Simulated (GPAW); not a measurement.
# Collinear magnetic orders of 1 ML Cr on Cu(111), fcc site, 1 substrate layers with GPAW

Does 1 ML Cr on Cu(111), fcc site, 1 substrate layers prefer parallel or opposed moments, or none?

Calculated with GPAW 26.7.0; LDA; plane waves with GPAW's PAW setups, scalar-relativistic.

### Step 1. The structure

The cell holds 2 atoms: 1 Cu and 1 Cr. Cell: a = 2.556 Å, b = 2.556 Å, c = 16.089 Å, α = 90.0°, β = 90.0°, γ = 120.0°. pseudomorphic film on the substrate's lattice, hard-sphere layer spacings, unrelaxed, 14 A of vacuum. Vacuum lies along c.

The settings of this session are not all sound (see the inputs), so it shows what such settings give, not the properties of the crystal.

### Step 2. Run 1 (ferro +)

Parallel moments need no larger cell; this start tests for a ferromagnetic state only.

Contents of order1.py:

```python
import json
import numpy as np
from ase import Atoms
from ase.parallel import paropen, parprint
from gpaw import GPAW

atoms = Atoms(['Cu', 'Cr'],
    cell=[[2.556191, 0.0, 0.0],
         [-1.278096, 2.213726, 0.0],
         [0.0, 0.0, 16.089453]],
    scaled_positions=[[0.0, 0.0, 0.435068],
         [0.666667, 0.333333, 0.564932]],
    pbc=True,
    magmoms=[0.0, 2.5])
atoms.calc = GPAW(mode={'name': 'pw', 'ecut': 550},
    xc='LDA',
    kpts={'size': (12, 12, 1), 'gamma': True},
    occupations={'name': 'fermi-dirac', 'width': 0.05},
    convergence={'density': 0.001, 'energy': 1e-05},
    maxiter=200,
    symmetry={'tolerance': 1e-4},
    txt='order1.txt')
e = atoms.get_potential_energy(force_consistent=True)
res = {'free_energy': e, 'energy_sigma0': atoms.get_potential_energy(), 'fermi_energy': atoms.calc.get_fermi_level()}
res['moments'] = atoms.get_magnetic_moments().tolist()
res['total'] = atoms.get_magnetic_moment()
parprint('site moments (muB):', np.round(res['moments'], 3))
parprint(f"total moment: {res['total']:.3f} muB")
parprint(f'free energy: {e:.6f} eV')
atoms.calc.write('order1.gpw')
with paropen('results.json', 'w') as f:
    json.dump(res, f)
```

The run is started by

```console
$ OMP_NUM_THREADS=1 mpirun -n 2 gpaw python order1.py > order1.log
```

Numbers of over 12 decimals in the logs are rounded to 6 here.

Output:

```text
site moments (muB): [-0.  0.]
total moment: -0.000 muB
free energy: -12.645766 eV

--- order1.txt ---
Input parameters:
  mode=PW(ecut=550),
  convergence={'density': 0.001, 'energy': 1e-05},
  kpts=MonkhorstPack(size=(12, 12, 1), gamma=True),
  maxiter=200,
  occupations=Occupations(name='fermi-dirac', width=0.05),
  symmetry=Symmetry(tolerance=0.0001),
  xc=XC(name='LDA')

Diagonalizing LCAO Hamiltonian
Converting LCAO to pw mode

           Cr

       Cu

Atoms  # Å, Bohr magnetons
|   | symbol |        x |        y |        z |    initial magnetic moments |
|---|--------|----------|----------|----------|-----------------------------|
| 0 |     Cu | 0.000000 | 0.000000 | 7.000006 | ( 0.0000,  0.0000,  0.0000) |
| 1 |     Cr | 1.278097 | 0.737908 | 9.089447 | ( 0.0000,  0.0000,  2.5000) |

Unit cell  # Å
| periodic |         x |        y |         z |   lengths |     angles |
|----------|-----------|----------|-----------|-----------|------------|
|      yes |  2.556191 | 0.000000 |  0.000000 |  2.556191 |  90.000000 |
|      yes | -1.278096 | 2.213726 |  0.000000 |  2.556191 |  90.000000 |
|      yes |  0.000000 | 0.000000 | 16.089453 | 16.089453 | 120.000014 |

Number of symmetries: 6

BZ-sampling:
  Number of BZ points: 144
  Number of IBZ points: 19

  Monkhorst-Pack size: [12, 12, 1]
  Monkhorst-Pack shift: [0.041667, 0.041667, 0.0]

K-points  # in reciprocal-cell coordinates
|     |                                coordinates |     weight |
|-----|--------------------------------------------|------------|
|   0 | ( -0.00000000,  -0.00000000,   0.00000000) | 0.00694444 |
|   1 | (  0.08333333,  -0.00000000,   0.00000000) | 0.04166667 |
|   2 | (  0.16666667,  -0.08333333,   0.00000000) | 0.04166667 |
|   3 | (  0.16666667,  -0.00000000,   0.00000000) | 0.04166667 |
|   4 | (  0.25000000,  -0.08333333,   0.00000000) | 0.08333333 |
|   5 | (  0.25000000,  -0.00000000,   0.00000000) | 0.04166667 |
|   6 | (  0.33333333,  -0.16666667,   0.00000000) | 0.04166667 |
|   7 | (  0.33333333,  -0.08333333,   0.00000000) | 0.08333333 |
|   8 | (  0.33333333,  -0.00000000,   0.00000000) | 0.04166667 |
|   9 | (  0.33333333,   0.33333333,   0.00000000) | 0.01388889 |
| ... |                                            |            |
|  18 | (  0.50000000,   0.50000000,   0.00000000) | 0.02083333 |

Plane wave coefficients: 2715
Cutoff: 550.0 eV

Spin-components: 2 (collinear spins)
Bands:           16
Projectors:      12
Spin-degeneracy: 1
Datatype:        complex128

Parallelization:
  kpt:    2
  domain: 1
  band:   1

Density:
  Valence electrons: 17.0
  Components: 2
  Grid points: [14 14 90]
  Charge: 0.0  # |e|

Potential:
  Grid points: [14 14 90]

species:
  Cu:
    name:    Copper
    Z:       29.0
    valence: 11
    core:    18
    charge:  0.0  # [|e|]
    compensation charges:
      type: gauss
      rc: 0.33  # [Å]
      lmax: 2
    cutoffs:
      filter: 2.06  # [Å]
      core: 2.43  # [Å]
    projectors
    | kind |    occ | energy [eV] | rcut [Å] |
    |------|--------|-------------|----------|
    |   4s |  1.000 |      -4.857 |    1.164 |
    |   4p |  0.000 |      -0.783 |    1.164 |
    |   3d | 10.000 |      -5.324 |    1.058 |
    |    s |        |      22.354 |    1.164 |
    |    p |        |      26.429 |    1.164 |
    |    d |        |      21.887 |    1.058 |

    Using partial waves for Cu as LCAO basis

  Cr:
    name:    Chromium
    Z:       24.0
    valence: 6
    core:    18
    charge:  0.0  # [|e|]
    compensation charges:
      type: gauss
      rc: 0.35  # [Å]
      lmax: 2
    cutoffs:
      filter: 2.14  # [Å]
      core: 3.04  # [Å]
    projectors
    | kind |    occ | energy [eV] | rcut [Å] |
    |------|--------|-------------|----------|
    |   4s |  1.000 |      -4.191 |    1.164 |
    |   4p |  0.000 |      -1.079 |    1.217 |
    |   3d |  5.000 |      -3.128 |    1.111 |
    |    s |        |      23.021 |    1.164 |
    |    p |        |      26.132 |    1.217 |
    |    d |        |      24.083 |    1.111 |

    Using partial waves for Cr as LCAO basis

Reference energy: -73477.780409  # eV

eigensolver:
  PPCG
  Converge bands: occupied
  niter=2

density mixing:
  MSR1-Mixer
  Pratt-step length: 0.05
  Maximum mixing coefficient: 0.75
  Old densities: 10
  SVD Regularization: 0.005
  Good broyden scale: 1.0
  Trust region scale: 1.0
  Backstep threshold: 4.0
  History deletion threshold: 6.0
  Fourier metric: weight=20.0, sigma=0.015

occupation numbers:
  Fermi-Dirac:
    width: 0.0500  # eV

poisson solver:
  ecut: 4400.0  # eV

xc functional:
  name: None

convergence criteria:
- Maximum integral of absolute [dens]ity change: 0.001 electrons / valence electron
- Maximum [total energy] change in last 3 cyles: 1e-05 eV / valence electron
- Maximum integral of absolute [eigenst]ate change: 4e-08 eV^2 / valence electron
maximum number of iterations: 200

SCF iterations
|iter     |      energy | eigst |  dens |  magmom |
|---------|-------------|-------|-------|---------|
|iter:   1|       0s |  -27.010007 | +0.55 |       |  +2.4916|
|iter:   2|       1s |  -23.826227 | +0.40 | -0.14 |  +2.4058|
|iter:   3|       3s |  -15.602775 | -0.38 | -0.39 |  +2.3675|
|iter:   4|       4s |  -12.815908 | -0.55 | -0.63 |  +2.3056|
|iter:   5|       5s |  -12.684669 | -1.42 | -0.98 |  +2.2532|
|iter:   6|       6s |  -12.553060 | -1.21 | -1.01 |  +2.1000|
|iter:   7|       7s |  -12.519839 | -1.92 | -1.18 |  +2.0048|
|iter:   8|       8s |  -12.533191 | -2.27 | -1.33 |  +1.8545|
|iter:   9|       9s |  -12.546036 | -2.18 | -1.43 |  +1.6263|
|iter:  10|      11s |  -12.565441 | -2.51 | -1.66 |  +1.3406|
|iter:  11|      12s |  -12.573699 | -3.05 | -1.74 |  +1.2118|
|iter:  12|      13s |  -12.607613 | -2.50 | -1.82 |  +0.5754|
|iter:  13|      14s |  -12.610967 | -2.23 | -1.74 |  -0.3576|
|iter:  14|      15s |  -12.634895 | -2.52 | -1.57 |  +0.1391|
|iter:  15|      16s |  -12.611602 | -2.73 | -1.85 |  +0.6148|
|iter:  16|      17s |  -12.654036 | -2.17 | -1.83 |  +0.0031|
|iter:  17|      18s |  -12.637647 | -2.37 | -1.74 |  -0.0497|
|iter:  18|      19s |  -12.634549 | -3.30 | -2.03 |  -0.0775|
|iter:  19|      20s |  -12.634907 | -4.14 | -2.49 |  +0.0192|
|iter:  20|      21s |  -12.634883 | -4.62 | -3.02c|  -0.0090|
|iter:  21|      22s |  -12.634928c| -5.30 | -3.24c|  +0.0018|
|iter:  22|      23s |  -12.634920c| -5.78 | -3.69c|  -0.0013|
|iter:  23|      24s |  -12.634929c| -6.30 | -4.12c|  +0.0005|
|iter:  24|      25s |  -12.634926c| -6.55 | -4.62c|  -0.0001|
|iter:  25|      26s |  -12.634927c| -7.00 | -4.95c|  -0.0001|
|iter:  26|      27s |  -12.634927c| -7.24 | -5.21c|  -0.0000|
|iter:  27|      28s |  -12.634927c| -7.59c| -5.48c|  -0.0000|

Converged in 27 steps
Energy contributions relative to reference atoms: (reference = -73477.780409)

Energy contributions:
  Kinetic:         -32.503985
  Coulomb:          23.239002
  Zero:              0.083128
  External:          0.000000
  Xc:               -3.442234
  Entropy:          -0.021678
  Spinorbit:         0.000000
  ----------------------------
  Free energy:     -12.645766
  Extrapolated:    -12.634927

dipole moment: (-0.405576, -6.244550, -0.040297)  # |e|*Ang

Total magnetic moment: (0.000000, 0.000000, -0.000004)

Local magnetic moments
|        x |        y |         z |
|----------|----------|-----------|
| 0.000000 | 0.000000 | -0.000000 |  # Cu   0
| 0.000000 | 0.000000 |  0.000012 |  # Cr   1

Fermi level: -1.299
Eigenvalues  # (at kpt = [-0.000, -0.000, 0.000])
| band index |      eig [eV] | occ [0-1] |      eig [eV] | occ [0-1] |
|------------|---------------|-----------|---------------|-----------|
|          0 |        -8.666 |     1.000 |        -8.666 |     1.000 |
|        ... |               |           |               |           |
|          2 |        -4.174 |     1.000 |        -4.174 |     1.000 |
|          3 |        -4.174 |     1.000 |        -4.174 |     1.000 |
|          4 |        -3.915 |     1.000 |        -3.915 |     1.000 |
|          5 |        -3.492 |     1.000 |        -3.492 |     1.000 |
|          6 |        -3.492 |     1.000 |        -3.492 |     1.000 |
|          7 |        -2.193 |     1.000 |        -2.193 |     1.000 |
|          8 |        -1.365 |     0.790 |        -1.365 |     0.790 |
|          9 |        -1.365 |     0.790 |        -1.365 |     0.790 |
|         10 |        -1.015 |     0.003 |        -1.015 |     0.003 |
|         11 |         0.126 |     0.000 |         0.126 |     0.000 |
|         12 |         0.126 |     0.000 |         0.126 |     0.000 |
|         13 |         3.390 |     0.000 |         3.390 |     0.000 |
|         14 |         3.702 |     0.000 |         3.702 |     0.000 |
|         15 |         5.333 |     0.000 |         5.333 |     0.000 |

No gap
No difference between direct/indirect transitions
```

It took 33 s on 2 MPI ranks of Intel Xeon Platinum 8559C (Emerald Rapids), shared host; peak memory 0.43 GiB; 66 s of CPU time.

Read from the output:

```yaml
final_state: non-magnetic
```

After 27 cycles the seed has died away: no moment is left.

(Part 1 of 2 ends here.)

[Logs and program files are shortened in this print: banners, set-up blocks, solver, clock and traceback lines can be left out without a mark of their own.]

[Logs are printed without paths, hosts, clocks, repeated set-up lines and the standing remarks that a program may print on its own settings, such as how far it seeks lower states.]

[Hosts, paths, dates, database ids (printed as entryN), source tags and the programs' standing remarks are cut or masked in the printed files.]

[Where a cell is said to come from a database of computed structures, the database is the Materials Project.]
